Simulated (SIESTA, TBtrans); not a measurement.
# Green-function transport: 2 layers of CdO(001) between Ta(100) leads (relaxed at zero bias, lead layers held), first of a series, part 4 of 4

Aim: the trend of the conductance over a series that starts from 2 layers of CdO(001) between Ta(100) leads (relaxed at zero bias, lead layers held). The current runs along the third cell vector; the first and last atoms are layers of the leads.

SIESTA 5.4.2 and TBtrans 5.4.2; PBE, numerical atomic orbitals (DZP), PseudoDojo norm-conserving files converted to PSML; Green functions with half-infinite leads (the session's first sound run).

So far, conductance (G₀): step 5 (transmission at zero bias, 16 atoms, case layers 2) 0.0514; step 8 (20 atoms, case layers 4) 0.0232; step 9 (23 atoms, case layers 5) 0.0292; step 10 (24 atoms, case layers 6) 0.0324; step 11 (27 atoms, case layers 7) 0.0298.

## (12) The series together (continued)

The runs together. The transmission by energy, zero at the Fermi level:

```csv
energy (eV),layers 2,layers 3,layers 4,layers 5,layers 6,layers 7
-1.000,0.0153,0.0161,0.00317,0.00218,2.0e-4,1.3e-4
-0.920,0.0173,0.0141,0.00156,8.3e-4,2.3e-4,1.0e-4
-0.840,0.0287,0.0136,0.00163,0.00485,0.00128,7.1e-5
-0.760,0.0559,0.00952,0.00187,4.3e-4,3.2e-4,3.0e-4
-0.680,0.0175,0.0128,0.00266,3.0e-4,2.5e-4,2.1e-4
-0.600,0.0233,0.00339,0.0150,1.9e-4,5.5e-4,8.3e-5
-0.520,0.0226,0.00326,0.0109,6.9e-4,1.5e-4,0.00407
-0.440,0.0273,0.00439,0.00202,0.00207,1.6e-4,1.4e-4
-0.400,0.0699,0.00533,0.00218,0.0136,3.1e-4,1.5e-4
-0.360,0.0666,0.0220,0.0217,0.00747,7.7e-4,2.6e-4
-0.280,0.0390,0.0231,0.0132,0.00367,5.7e-4,8.4e-4
-0.200,0.0362,0.0315,0.00772,0.0320,0.0128,0.0149
-0.120,0.0433,0.0312,0.00973,0.0101,0.0330,0.00433
-0.040,0.0481,0.0449,0.0356,0.0349,0.0204,0.0353
0.000,0.0503,0.0499,0.0288,0.0216,0.0199,0.0330
0.040,0.0586,0.0390,0.0126,0.0379,0.0715,0.0295
0.120,0.0516,0.0222,0.0166,0.0412,0.0291,0.0222
0.200,0.0594,0.0193,0.0258,0.0359,0.0194,0.0166
0.280,0.0313,0.0167,0.0369,0.0255,0.0152,0.0164
0.360,0.0292,0.0213,0.0370,0.0153,0.0265,0.0156
0.440,0.0443,0.0349,0.0441,0.0130,0.0134,0.0277
0.520,0.0288,0.0578,0.0205,0.00558,0.00627,0.0258
0.560,0.0918,0.0307,0.0242,0.00418,0.00345,0.0372
0.600,0.0432,0.0343,0.0216,0.00313,0.00347,0.0181
0.680,0.0541,0.0342,0.0420,0.00262,0.00569,0.00822
0.720,0.0721,0.0258,0.0171,0.00660,0.00965,0.00465
0.760,0.0340,0.0556,0.0178,0.00659,0.0212,0.0105
0.840,0.0334,0.0456,0.0137,0.0222,0.0319,0.0205
0.920,0.0746,0.0830,0.0230,0.0549,0.0266,0.0138
1.000,0.106,0.0706,0.0480,0.0720,0.0536,0.0501
```

## (13) The series

This step: conductance over a series of junctions (SIESTA post-processed).

The members are gathered to read the trend.

The conductance by layers:

```
layers  conductance (G0 = 2e²/h, a cell)
  2.00                            0.0514
  3.00                            0.0423
  4.00                            0.0232
  5.00                            0.0292
  6.00                            0.0324
  7.00                            0.0298
```

## (14) The electrode run with other settings

This step: PBE, numerical atomic orbitals (QZVP), PseudoDojo norm-conserving files converted to PSML; periodic bulk run (SIESTA 5.4.2).

System of this step: principal layer of the lead. The cell holds 4 atoms: 4 Ta. Cell: a = 3.320 Å, b = 3.320 Å, c = 6.640 Å, α = 90.0°, β = 90.0°, γ = 90.0°. The structure's axis is c.

Input file ELEC.fdf:

```
SystemLabel ELEC
NumberOfAtoms 4
NumberOfSpecies 3
%block ChemicalSpeciesLabel
  1 73 Ta
  2 8 O
  3 48 Cd
%endblock ChemicalSpeciesLabel
LatticeConstant 1.0 Ang
%block LatticeVectors
  3.320000 0.000000 0.000000
  0.000000 3.320000 0.000000
  0.000000 0.000000 6.640000
%endblock LatticeVectors
AtomicCoordinatesFormat Ang
%block AtomicCoordinatesAndAtomicSpecies
  0.000000 0.000000 0.830000 1
  1.660000 1.660000 2.490000 1
  0.000000 0.000000 4.150000 1
  1.660000 1.660000 5.810000 1
%endblock AtomicCoordinatesAndAtomicSpecies
XC.Functional GGA
XC.Authors PBE
PAO.BasisSize QZVP
PAO.EnergyShift 0.01 Ry
PAO.SplitNorm 0.15
Mesh.Cutoff 300 Ry
ElectronicTemperature 300 K
Spin non-polarized
MaxSCFIterations 50
SCF.MustConverge true
SCF.DM.Tolerance 0.0001
SCF.H.Tolerance 0.001 eV
SCF.Mixer.Method Pulay
SCF.Mixer.Weight 0.05
SCF.Mixer.History 10
WriteMullikenPop 1
%block kgrid.MonkhorstPack
  8 0 0 0.0
  0 8 0 0.0
  0 0 14 0.0
%endblock kgrid.MonkhorstPack
Diag.ParallelOverK true
TS.HS.Save true
TS.DE.Save true
```

Command:

```console
$ OMP_NUM_THREADS=1 mpirun -n 4 siesta ELEC.fdf > s0.v0.lead.out
```

Log:

```text
[citations, the echo of the input, basis dumps, timers and the abort block are left out]
Parallelisations: MPI
NetCDF support
NetCDF-4 support
Lua support
DFT-D3 support

Runtime information:

                           ***********************
                           *  WELCOME TO SIESTA  *
                           ***********************

 NOTE: Siesta V5 introduces some new defaults for basis-set generation
 NOTE: which might lead to slightly different numerical results.
 NOTE: Please see the manual for full details and compatibility measures.

reinit: Reading from file ELEC.fdf

reinit: -----------------------------------------------------------------------
reinit: System Name:
reinit: -----------------------------------------------------------------------
reinit: System Label: ELEC
reinit: -----------------------------------------------------------------------

initatom: Reading input for the pseudopotentials and atomic orbitals ----------
Species number:   1 Atomic number:   73 Label: Ta
Species number:   2 Atomic number:    8 Label: O
Species number:   3 Atomic number:   48 Label: Cd

size_name: Incorrect basis-size option specified, active options are:
  SZ or MINIMAL
  SZP, SZSP, SZ1P, SZP1
  DZ
  DZP, DZSP, DZP1, DZ1P or STANDARD
  DZDP, DZP2, DZ2P
  TZ
  TZP, TZSP, TZP1, TZ1P
  TZDP, TZP2, TZ2P
  TZTP, TZP3, TZ3P

stopping program
Stopping Program from Node:    0
stopping program
Stopping Program from Node:    0
```

It took 0.53 s on 4 MPI ranks of Arm Neoverse V1, shared host; peak memory 0.24 GiB.

The input was rejected at the start.

The fault put into the input: an unknown basis size (basis = "QZVP").

The program knows SZ, DZ, TZ and their polarised forms alone.

## (15) Results

- conductance, layers 2: 0.0514 G₀
- conductance, layers 7: 0.0298 G₀
- largest force component left on a free atom in the relaxation shown, at its settings: 0.0496 eV/Å

**Reading.** The conductance goes from 0.0514 to 0.0298 G0 as the number of layers goes from 2 to 7, not monotonically: its largest value, 0.0514 G0, lies at 2 and its least, 0.0232 G0, at 4. In the case layers 2 the junction passes 2.0 % of what the lead's channels allow. In the case layers 6 T(E) doesn't run one way near the Fermi level; it lies from 0.020 to 0.072 within 0.08 eV. The transverse mesh and the energy step were not refined, so the conductance is not shown to be converged. The join to the bulk electrodes is poor in 4 of the transmission runs shown, as the density of states beside them shows, so differences of a few per cent between cases aren't significant. The barrier is strained to the lead's lattice, with one termination and registry; semilocal functionals give it too small a gap. Spin-orbit coupling is left out. Of the session's 26 records, 14 are not shown: repeated electrode runs and relaxations, cycles of the same form as earlier ones, some side tests of settings, or summaries that rest on unsound runs.

[Logs are printed without paths, hosts, clocks, repeated set-up lines and the standing remarks that a program may print on its own settings, such as how far it seeks lower states.]

[Hosts, paths, dates, database ids (printed as entryN), source tags and the programs' standing remarks are cut or masked in the printed files.]

[The hand estimate by Mott's formula is printed only where it lies within 25 % of the full integral.]
